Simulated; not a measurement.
# 5-layer In2S2 (AB) in a perpendicular field, part 2 of 2

Wanted: the out-of-plane response of the 5-layer In2S2 (AB). A positive field points along +c.

Plane-wave DFT, PBE-D3(BJ), built-in PAW.

So far. Step 2 (Relaxation): The lattice constant a goes from 3.900 to 3.881 Å.

## 3. Single point, field 0, start network

A sawtooth potential applies the field, turning back in the middle of the vacuum. With the dipole correction the typed value is the field outside the slab. The induced dipole is small, so the SCF threshold is tight.

The cell differs from the one that the last finished run ended in (c 105.163 → 55.341 Å).

File input.yaml:

```yaml
crystal:
  lattice:
    - [3.8807206096, 0.0, 0.0]
    - [-1.9403603048, 3.3608026329, 0.0]
    - [0.0, 0.0, 55.3411166171]
  atoms:
    - { symbol: S, position: [0.3333333333, 0.6666666667, 0.1626277269] }
    - { symbol: In, position: [0.0, 0.0, 0.1841325807] }
    - { symbol: In, position: [0.0, 0.0, 0.2346879354] }
    - { symbol: S, position: [0.3333333333, 0.6666666667, 0.2560597052] }
    - { symbol: S, position: [0.6666666667, 0.3333333333, 0.3081147472] }
    - { symbol: In, position: [0.3333333333, 0.6666666667, 0.3294812182] }
    - { symbol: In, position: [0.3333333333, 0.6666666667, 0.3800121666] }
    - { symbol: S, position: [0.6666666667, 0.3333333333, 0.4013797046] }
    - { symbol: S, position: [0.3333333333, 0.6666666667, 0.4533774601] }
    - { symbol: In, position: [0.0, 0.0, 0.4747347018] }
    - { symbol: In, position: [0.0, 0.0, 0.5252652982] }
    - { symbol: S, position: [0.3333333333, 0.6666666667, 0.5466225399] }
    - { symbol: S, position: [0.6666666667, 0.3333333333, 0.5986202954] }
    - { symbol: In, position: [0.3333333333, 0.6666666667, 0.6199878334] }
    - { symbol: In, position: [0.3333333333, 0.6666666667, 0.6705187818] }
    - { symbol: S, position: [0.6666666667, 0.3333333333, 0.6918852528] }
    - { symbol: S, position: [0.3333333333, 0.6666666667, 0.7439402948] }
    - { symbol: In, position: [0.0, 0.0, 0.7653120646] }
    - { symbol: In, position: [0.0, 0.0, 0.8158674193] }
    - { symbol: S, position: [0.3333333333, 0.6666666667, 0.8373722731] }
kpoints:
  mp_grid: { grid: [12, 12, 1] }
  band_path:
    path: [[0, 0, 0], [0.5, 0, 0], [0.33333333, 0.33333333, 0], [0, 0, 0]]
    npoints: 16
hamiltonian:
  xc: pbe
  dispersion: d3bj
scf:
  occupations: { method: fermi_dirac, width: 0.02585 }
  convergence: { dr2_threshold: 1.0e-10 }
efield:
  axis: 3
  dipole_correction: true
  ramp_position: 0.97
  ramp_width: 0.06
  amplitude: 0
output:
  dos: { projected: true, e_range: [-6, 5] }
  write_potential: true
  write_density: true
  volumetric_format: npy
  elf: true
```

The run is started by

```bash
$ dft run input.yaml --threads 4 --pin off --max-ram 16384MiB --backend cpu --events-out ev --progress --plain --runs-dir out
```

Numbers of over 12 decimals in the logs are rounded to 6 here.

What it wrote:

```text
[...]
Crystal: 20 atoms, lattice volume = 721.777 Å³
Basis set: ecut = 420 eV, 14249 PW (Γ)
Bands: 115, of which v1, the nominal top of the filled ones, is band 95 counted from 1 (94 counted from 0)
Symmetry: 6 space group operations
k-points: 19 of 144 (time reversal used)
[...]
SCF iter   1: F=—  HF=-65014.836502 eV  |F-HF|=—  |Δ(HF+E_count)|=         —  Δρ=1.40e-3  dr2=5.41e-2  ethr=1.77e-3  p=0.000 e·Å  D=2.49e-13 V/Å  ΔV_dip=-0.00 eV  dr2_dipole=1.53e-7  V_vac-E_F(+/−)=5.41/5.41 eV  ⟨swp⟩=7.0  Hψ=8749  notcnv=0  defer=22
efield: sawtooth ramp at fractional position 0.9700 (set: `efield.ramp_position`, or a place that a band, a saddle search or an elastic batch's reference lends), width 0.0600; the density the first Hamiltonian is built on has a dipole p = 0.000 e·Å; the dipole correction subtracts the counter field D = 2.49e-13 V/Å, which shifts the + side's vacuum level by -0.00 eV against the − side's; the planar-averaged density in the ramp window peaks in size at 1.4e-5 e/Å³
[...]
SCF iter   2: F=—  HF=-65014.824255 eV  |F-HF|=—  |Δ(HF+E_count)|=   1.22e-2  Δρ=6.80e-4  dr2=2.07e-2  ethr=2.85e-5  p=0.000 e·Å  D=4.81e-5 V/Å  ΔV_dip=-0.00 eV  dr2_dipole=4.43e-7  V_vac-E_F(+/−)=5.19/5.20 eV  ⟨swp⟩=2.7  Hψ=4463  notcnv=0  defer=219
[...]
SCF iter  14: F=-65014.823762 eV  HF=-65014.823762 eV  |F-HF|=1.89e-10  |Δ(HF+E_count)|=  9.46e-11  Δρ=2.67e-8  dr2=1.16e-11  ethr=1.00e-12  p=-0.000 e·Å  D=-1.95e-8 V/Å  ΔV_dip=0.00 eV  dr2_dipole=9.63e-14  V_vac-E_F(+/−)=5.33/5.33 eV  ⟨swp⟩=2.0  Hψ=3862  notcnv=0
SCF 1 converged in 14 iterations: F = -65014.823762 eV  dr2 = 1.16e-11
[...]
NSCF: frozen V_eff on 49 k-points
efield: sawtooth ramp at fractional position 0.9700 (kept from the solve that this one continues, or follows in the run), width 0.0600; the density the first Hamiltonian is built on has a dipole p = -0.000 e·Å; the dipole correction subtracts the counter field D = -1.95e-8 V/Å, which shifts the + side's vacuum level by +0.00 eV against the − side's; the planar-averaged density in the ramp window peaks in size at 6.4e-8 e/Å³
[...]
SCF converged after 14 iterations
Free energy (F): -65014.823762 eV
[...]
Internal energy: -65014.823762 eV  (E = F + TS)
E sigma→0 (E₀):  -65014.823762 eV
Fermi energy:    3.530724 eV
Dipole field:    D = 0.000000 V/Å  (p = 0.000001 e·Å, saw-weighted, corrected)
Work function:   Φ+ = 5.3315 eV   Φ− = 5.3316 eV
Levels:          The Fermi level and band energies are counted from a zero that moves with the ramp; work functions are not
[...]
--- Band table (eV; the first three rows and the last of 19) ---
  k-point 0: bands = [... 91 lower, 2.0601, 2.3568, 2.7273, 3.0297, 3.9840, 4.2119, 4.4653, 4.7559, ... 16 higher]
  k-point 1: bands = [... 91 lower, 2.2418, 2.4959, 2.7957, 3.0250, 4.3717, 4.5279, 4.7172, 4.9564, ... 16 higher]
  k-point 2: bands = [... 91 lower, 2.3521, 2.5580, 2.7641, 2.9007, 5.0034, 5.0760, 5.1635, 5.2950, ... 16 higher]
  k-point 18: bands = [... 91 lower, 1.5536, 1.5541, 1.7050, 1.7494, 5.0980, 5.1498, 5.1805, 5.1988, ... 16 higher]
```

Run time: 5.4 min. Hardware: 4 threads of Arm Neoverse N1, shared host; peak memory 3.9 GiB.

Numbers from this step:

```yaml
gap_on_the_k_mesh: 0.9543 eV
dipole_along_the_normal: 7.99e-7 e·Å
gap_along_the_path: 0.9511 eV
smallest_direct_gap_along_the_path: 0.9543 eV
ionisation_energy_upper_face: 5.829 eV
electron_affinity_upper_face: 4.878 eV
gap_the_smaller_of_path_and_mesh: 0.9511 eV
```

The electron's electrostatic potential energy less the Fermi level oscillates, so the rows of the table below give means over windows of 3.98 Å about each position, cut where the curve ends. Its maxima inside the range that stand out by 2 % of the span (Å: eV): 11.7: -2.25, 15.6: 1.21, 19.6: -2.24, 23.6: 1.19, 27.7: -2.27, 31.7: 1.19, 35.7: -2.24, 39.7: 1.21, 43.7: -2.25. Its minima: 9.7: -6.16, 13.4: -6.21, 17.9: -6.17, 21.5: -6.18, 25.8: -6.21, 29.5: -6.21, 33.8: -6.18, 37.5: -6.17, 41.9: -6.21, 45.6: -6.16.

Running mean over a fixed 2.5 Å (it still follows the layers) of the planar mean; the ramp of the sawtooth is left out. Electron's electrostatic potential energy less the Fermi level against z; means over each step:

z (Å), electron's electrostatic potential energy less the Fermi level (eV) and a bar from the least value:
```
     5.97       4.84 #############################
     9.95      -3.34 
    13.93      -2.82 ##
    17.91      -3.36 
    21.89      -2.89 ##
    25.87      -3.31 
    29.85      -2.97 #
    33.83      -3.23 
    37.81      -3.02 #
    41.79      -3.16 #
    45.77      -2.88 ##
    49.75       5.10 ##############################
```

The density of states has structure finer than the step of the table below, so its rows give means over 0.25 eV, whole bins alone (the curve runs from -6 to 2.44 eV). Peaks (eV: height): -5.830: 22.0, -5.780: 29.5, -3.330: 21.9, -2.720: 26.4, -2.530: 29.9, -2.420: 30.4, -2.250: 21.6.

Density of states against energy, zero at the Fermi level of the run, which the smearing sets inside the gap; means over each step:

```csv
energy (eV),density of states (states/eV a cell)
-5.75,13.2
-5.50,5.16
-5.25,3.66
-5.00,3.11
-4.75,2.83
-4.50,3.88
-4.25,6.80
-4.00,15.2
-3.75,16.0
-3.50,11.7
-3.25,17.1
-3.00,21.9
-2.75,23.5
-2.50,26.3
-2.25,16.6
-2.00,10.4
-1.75,13.3
-1.50,8.35
-1.25,10.0
-1.00,4.52
-0.75,1.88
-0.50,0.712
-0.25,0
0.00,0
0.25,0
0.50,0.0329
0.75,0.220
1.00,0.505
1.25,2.98
1.50,8.31
1.75,18.8
2.00,19.6
2.25,14.8
```

Projected DOS per atom over height of the atomic layer and energy from the Fermi level. Layers: S In In S S In In S S In In S S In In S S In In S from below.

Ten even steps from '0' (0.00 states/eV) to '9' (2.40 states/eV), each cell a mean:
```
23322332233223322332
34433443244234433443
12211221122112211221
00000000000000000000
00000000000000000000
00000000000000000000
00000000000000000000
00000000000000000000
00000000000000000000
21122112211221122112
21122112211221122112
31133113311331133113
60178117711771187106
92177117711771177129
62166116611661166126
31133113411431133113
31254224422442245213
10011012211221011001
00000000000000000000
00000000000000000000
10011001100110011001
22122112211221122122
```
Columns: height of the atomic layer (Å) from 9 to 46.3 (not evenly spaced); rows upwards: energy from the Fermi level (eV) from -5.96 to 2.41.

The electronic bands at the labelled points (eV, zero at the Fermi level of the run, which the smearing sets inside the gap):

```csv
point,band 92,band 93,band 94,band 95,band 96,band 97,band 98,band 99
Γ,-1.47,-1.17,-0.80,-0.50,0.45,0.68,0.93,1.23
halfway,-1.18,-1.07,-0.97,-0.92,1.77,1.81,1.86,1.94
M,-1.92,-1.81,-1.80,-1.76,1.14,1.14,1.25,1.34
halfway,-1.84,-1.83,-1.81,-1.80,1.58,1.65,1.66,1.68
K,-1.98,-1.98,-1.83,-1.78,1.57,1.62,1.65,1.67
halfway,-1.18,-1.12,-1.08,-1.06,2.08,2.12,2.15,2.21
Γ,-1.47,-1.17,-0.80,-0.50,0.45,0.68,0.93,1.23
```

Electrostatic potential energy in the ca plane at fractional y = 0.667, with atoms of S and In within 0.2 Å of it. With pseudopotentials it is smooth inside the atoms' cores, unlike the true potential.

Ten even steps from '0' (-30 eV) to '9' (9 eV), each cell a mean:
```
99999999999999999999988777899877788999999988
99999999999999999999987767888876778999999888
99999999999999999999988778899887788999999988
99999999999999999998888888999988888889999988
99999999999999999986336889999998863368999987
99999999999999999971001799999999610017999985
99999999999999999960100699999998501106999984
99999999999999999971002799999999710027999985
99999999999999999986446889999998864478999987
99999999999999999999888888899888888899999988
```
Columns run along c (16.0 Å, from fractional 0.03 to 0.32 of the cell; values clipped at the 3rd and 97th percentile), rows up along a (3.9 Å). Atoms in or near the plane, at fractional coordinates: S at (0.16, 0.33), S at (0.26, 0.33).

ELF in the ca plane at fractional y = 0.667, with atoms of S and In within 0.2 Å of it. It is the smooth field of the valence electrons, not physical close to the nuclei.

Ten even steps from '0' (0.00) to '9' (0.93), each cell a mean:
```
00000000000000000012222222344322222210015677
00000000000000000000011222355322211000025777
00000000000000000012332222344322223320014676
00000000000000012467776422222222467774102454
00000000000000135799988741100124788998400122
00000000000000247999548852000025874599710012
00000000000000247998116852000026861189820012
00000000000000247999668852000025885699610012
00000000000000125789988631111124689998300122
00000000000000002456765322222222357763002455
```
Columns run along c (16.0 Å, from fractional 0.03 to 0.32 of the cell), rows up along a (3.9 Å). Atoms in or near the plane, at fractional coordinates: S at (0.16, 0.33), S at (0.26, 0.33).

Valence density in the ca plane at fractional y = 0.667, with atoms of S and In within 0.2 Å of it. It is the smooth field of the valence electrons, not physical close to the nuclei.

Ten even steps from '0' (0.0 e/Å³) to '9' (1.1 e/Å³), each cell a mean:
```
00000000000000000000011221100112211000000122
00000000000000000000001221100112210000001122
00000000000000000000111111000011111100000122
00000000000000000001232210000001223210000112
00000000000000000025775310000001368752000012
00000000000000000149888410000001488894100014
00000000000000000159448510000002583495100015
00000000000000000149888410000001488884100013
00000000000000000024675210000001357642000012
00000000000000000001222211000011222210000112
```
Columns run along c (16.0 Å, from fractional 0.03 to 0.32 of the cell), rows up along a (3.9 Å). Atoms in or near the plane, at fractional coordinates: S at (0.16, 0.33), S at (0.26, 0.33).

The gap is 0.95 eV, with the valence edge 5.83 eV and the conduction edge 4.88 eV under the upper vacuum level.

## 4. Atoms held, field 0.1 V/Å

Edit input.yaml of step 3 so:

```diff
@@ -42,5 +42,4 @@
   ramp_width: 0.06
-  amplitude: 0
+  amplitude: 0.1
 output:
-  dos: { projected: true, e_range: [-6, 5] }
   write_potential: true
@@ -48,2 +47 @@
   volumetric_format: npy
-  elf: true
```

What it wrote:

```text
[...]
Crystal: 20 atoms, lattice volume = 721.777 Å³
Basis set: ecut = 420 eV, 14249 PW (Γ)
Bands: 115, of which v1, the nominal top of the filled ones, is band 95 counted from 1 (94 counted from 0)
Symmetry: 6 space group operations
k-points: 19 of 144 (time reversal used)
[...]
k-point 0: bands = [... 91 lower, 2.0564, 2.3727, 2.7222, 3.0736, 3.9155, 4.2129, 4.4880, 4.7375, ... 16 higher]
  k-point 1: bands = [... 91 lower, 2.2468, 2.5112, 2.7913, 3.0792, 4.2800, 4.5262, 4.7503, 4.9418, ... 16 higher]
  k-point 2: bands = [... 91 lower, 2.3532, 2.5666, 2.7611, 2.9774, 4.8708, 5.0468, 5.1979, 5.3137, ... 16 higher]
  k-point 18: bands = [... 91 lower, 1.5320, 1.6137, 1.7817, 1.8444, 4.9704, 5.0071, 5.1976, 5.2378, ... 16 higher]
[key lines of the parts left out:]
SCF converged after 17 iterations
Free energy (F): -65014.836164 eV
Fermi energy:    3.523504 eV
Dipole field:    D = 0.062196 V/Å  (p = 0.248086 e·Å, saw-weighted, corrected)
```

Run time: 5.7 min. Hardware: 4 threads; peak memory 3.4 GiB; 22 min of CPU time.

The dipole is 0.248 e·Å, and the gap 0.833 eV.

## 5. Atoms held, field -0.1 V/Å

Edit input.yaml of step 4 so:

```diff
@@ -42,3 +42,3 @@
   ramp_width: 0.06
-  amplitude: 0.1
+  amplitude: -0.1
 output:
```

What it wrote:

```text
[...]
Crystal: 20 atoms, lattice volume = 721.777 Å³
Basis set: ecut = 420 eV, 14249 PW (Γ)
Bands: 115, of which v1, the nominal top of the filled ones, is band 95 counted from 1 (94 counted from 0)
Symmetry: 6 space group operations
k-points: 19 of 144 (time reversal used)
[...]
k-point 0: bands = [... 91 lower, 2.0564, 2.3727, 2.7222, 3.0736, 3.9155, 4.2129, 4.4880, 4.7375, ... 16 higher]
  k-point 1: bands = [... 91 lower, 2.2468, 2.5112, 2.7913, 3.0792, 4.2800, 4.5262, 4.7503, 4.9418, ... 16 higher]
  k-point 2: bands = [... 91 lower, 2.3532, 2.5666, 2.7611, 2.9774, 4.8708, 5.0468, 5.1979, 5.3137, ... 16 higher]
  k-point 18: bands = [... 91 lower, 1.5320, 1.6137, 1.7817, 1.8444, 4.9704, 5.0071, 5.1976, 5.2378, ... 16 higher]
[key lines of the parts left out:]
SCF converged after 17 iterations
Free energy (F): -65014.836164 eV
Fermi energy:    3.523504 eV
Dipole field:    D = -0.062196 V/Å  (p = -0.248085 e·Å, saw-weighted, corrected)
```

Run time: 5.5 min. Hardware: 4 threads; peak memory 3.4 GiB.

The dipole is -0.248 e·Å, and the gap 0.833 eV.

## 6. Single point, field 0.2 V/Å

Edit input.yaml of step 5 so:

```diff
@@ -42,3 +42,3 @@
   ramp_width: 0.06
-  amplitude: -0.1
+  amplitude: 0.2
 output:
```

What it wrote:

```text
[...]
Crystal: 20 atoms, lattice volume = 721.777 Å³
Basis set: ecut = 420 eV, 14249 PW (Γ)
Bands: 115, of which v1, the nominal top of the filled ones, is band 95 counted from 1 (94 counted from 0)
Symmetry: 6 space group operations
k-points: 19 of 144 (time reversal used)
[...]
k-point 0: bands = [... 91 lower, 2.2558, 2.3970, 2.7340, 3.1785, 3.7707, 4.1870, 4.5135, 4.7565, ... 16 higher]
  k-point 1: bands = [... 91 lower, 2.2245, 2.5338, 2.8172, 3.2020, 4.1078, 4.4830, 4.7695, 4.9911, ... 16 higher]
  k-point 2: bands = [... 91 lower, 2.3075, 2.5723, 2.8143, 3.1284, 4.6678, 4.9645, 5.1857, 5.4218, ... 16 higher]
  k-point 18: bands = [... 91 lower, 1.5111, 1.5309, 1.9603, 2.0059, 4.7460, 4.8939, 5.1958, 5.3416, ... 16 higher]
[key lines of the parts left out:]
SCF converged after 21 iterations
Free energy (F): -65014.873396 eV
Fermi energy:    3.513467 eV
Dipole field:    D = 0.124529 V/Å  (p = 0.496720 e·Å, saw-weighted, corrected)
```

The job ended after 6 min (4 threads; peak memory 3.4 GiB; 24 min of CPU time).

The dipole is 0.497 e·Å, and the gap 0.569 eV.

## 7. Single point, field 0.3 V/Å

Edit input.yaml of step 6 so:

```diff
@@ -42,3 +42,3 @@
   ramp_width: 0.06
-  amplitude: 0.2
+  amplitude: 0.3
 output:
```

What it wrote:

```text
[...]
Crystal: 20 atoms, lattice volume = 721.777 Å³
Basis set: ecut = 420 eV, 14249 PW (Γ)
Bands: 115, of which v1, the nominal top of the filled ones, is band 95 counted from 1 (94 counted from 0)
Symmetry: 6 space group operations
k-points: 19 of 144 (time reversal used)
[...]
k-point 0: bands = [... 91 lower, 2.4780, 2.4780, 2.7789, 3.2996, 3.6166, 4.1354, 4.5114, 4.8285, ... 16 higher]
  k-point 1: bands = [... 91 lower, 2.4046, 2.5422, 2.8824, 3.3441, 3.9287, 4.4143, 4.7602, 5.0840, ... 16 higher]
  k-point 2: bands = [... 91 lower, 2.2337, 2.5717, 2.8994, 3.2928, 4.4699, 4.8714, 5.1767, 5.5225, ... 16 higher]
  k-point 18: bands = [... 91 lower, 1.5286, 1.6762, 2.0703, 2.2118, 4.5394, 4.7872, 5.1924, 5.3411, ... 16 higher]
[key lines of the parts left out:]
SCF converged after 21 iterations
Free energy (F): -65014.935584 eV
Fermi energy:    3.509760 eV
Dipole field:    D = 0.187556 V/Å  (p = 0.748123 e·Å, saw-weighted, corrected)
```

Run time: 6.2 min. Hardware: 4 threads; peak memory 3.4 GiB.

The dipole is 0.748 e·Å, and the gap 0.272 eV.

## 8. Response, atoms held

This step: plane-wave DFT, PBE-D3(BJ), built-in PAW; response to a field along the normal, atoms held.

The dipoles give the slope, and the difference of two potentials shows where the field is screened.

Numbers from this step:

| Quantity | Value |
| --- | --- |
| equivalent conductor thickness p/(ε₀AE) | 34.42 Å |
| distance between the outer atoms | 37.34 Å |

The dipole of the cell by applied field:

```csv
applied field (V/Å),dipole of the cell (e·Å)
-0.100,-0.248
0.000,8.0e-7
0.100,0.248
0.200,0.497
0.300,0.748
```

Local field over the applied field, running mean. From the potentials at -0.1 and 0.1 V/Å; running mean over 2.8 Å. Local field over applied field against z:

```csv
z (Å),local field over applied field
6,0.968
8,0.512
10,0.0864
12,0.0864
14,0.141
16,0.273
18,0.0794
20,0.0814
22,0.132
24,0.268
26,0.0798
28,0.0810
30,0.129
32,0.269
34,0.0816
36,0.0837
38,0.127
40,0.278
42,0.0875
44,0.0921
46,0.150
48,0.720
50,0.992
```

The induced electron density oscillates, so the rows of the table below give means over windows of 1 Å about each position, cut where the curve ends. Its first 14 maxima inside the range that stand out by 2 % of the span (Å: e/Å³ per V/Å): 8.1: 0.00357, 11.1: 8.7e-4, 13.0: 9.7e-4, 16.2: 0.00223, 19.2: 8.0e-4, 21.1: 8.5e-4, 24.4: 0.00219, 27.2: 7.9e-4, 28.9: 8.9e-4, 32.3: 0.00219, 35.3: 8.0e-4, 37.0: 9.6e-4, 40.4: 0.00224, 43.2: 8.3e-4. Its first 14 minima: 10.2: -0.00108, 12.0: -7.8e-4, 14.9: -0.00224, 18.3: -9.6e-4, 20.1: -8.0e-4, 23.0: -0.00219, 26.3: -9.2e-4, 28.2: -7.9e-4, 31.0: -0.00219, 34.4: -9.5e-4, 36.2: -8.0e-4, 39.1: -0.00223, 42.5: -9.3e-4, 44.3: -8.7e-4.

Electrons, planar mean, per unit field. Induced electron density against z; means over each step:

```csv
z (Å),induced electron density (e/Å³ per V/Å)
5,1.6e-5
6,1.4e-4
7,0.00103
8,0.00302
9,0.00112
10,-4.8e-4
11,3.9e-4
12,-4.1e-4
13,5.3e-4
14,-6.4e-4
15,-0.00171
16,0.00133
17,9.5e-4
18,-3.6e-4
19,2.9e-4
20,-3.7e-4
21,5.1e-4
22,-5.9e-4
23,-0.00168
24,0.00121
25,9.6e-4
26,-3.0e-4
27,2.6e-4
28,-3.6e-4
29,5.0e-4
30,-5.6e-4
31,-0.00168
32,0.00110
33,0.00103
34,-2.6e-4
35,2.1e-4
36,-3.3e-4
37,4.9e-4
38,-5.0e-4
39,-0.00174
40,9.8e-4
41,0.00114
42,-2.3e-4
43,1.6e-4
44,-3.5e-4
45,5.4e-4
46,-5.7e-4
47,-0.00268
48,-0.00180
49,-2.9e-4
50,-3.8e-5
```

The smaller of the gaps on the path and on the k-mesh, counted as 0 under 0.03 eV. Table of gap by applied field:

```csv
applied field (V/Å),gap (eV)
-0.100,0.833
0.000,0.951
0.100,0.833
0.200,0.569
0.300,0.272
```

By hand: between -0.1 and 0.1 V/Å the dipole changes by 0.4962 e·Å, a slope of 2.481 e·Å²/V. A perfect conductor of thickness t has p = ε₀AEt, so t = 180.95 × 2.481 / 13.042 = 34.42 Å (e/ε₀ = 180.95 V·Å, A in Å²).

The induced dipole is that of a conductor 34.42 Å thick.

## 9. Summary of results

| Quantity | Value |
| --- | --- |
| gap without field | 0.951 eV |
| ionisation energy, upper face | 5.83 eV |
| electron affinity, upper face | 4.88 eV |
| equivalent conductor thickness, atoms held | 34.4 Å |

**Reading.** The induced dipole equals that of a perfect conductor 34.42 Å thick, while the outer atoms lie 37.34 Å apart; an out-of-plane ε follows only once a thickness t is chosen, by 1 − 1/ε = 34.42 Å / t. The gap goes from 0.95 eV to 0.27 eV at 0.3 V/Å. With the field reversed the gap is 0.83 eV at -0.1 V/Å. Semilocal functionals give gaps that are too small, and excitons are not included. Spin-orbit coupling is left out, which matters for the bands of elements this heavy.

[Logs are printed without paths, hosts, clocks, repeated set-up lines and the standing remarks that a program may print on its own settings, such as how far it seeks lower states.]

[Hosts, paths, dates, database ids (printed as entryN), source tags and the programs' standing remarks are cut or masked in the printed files.]

[Maps of the electrostatic potential energy from the program leave out the sawtooth potential of an applied field or a dipole correction, so their vacuum need not be flat; planar profiles and work functions include it.]

[The density of states shown here was stored with 400 of the rows of the run's finer table, so its peaks can read low, often by over a quarter, or be missed, and its means over a window can be off by a tenth or more.]
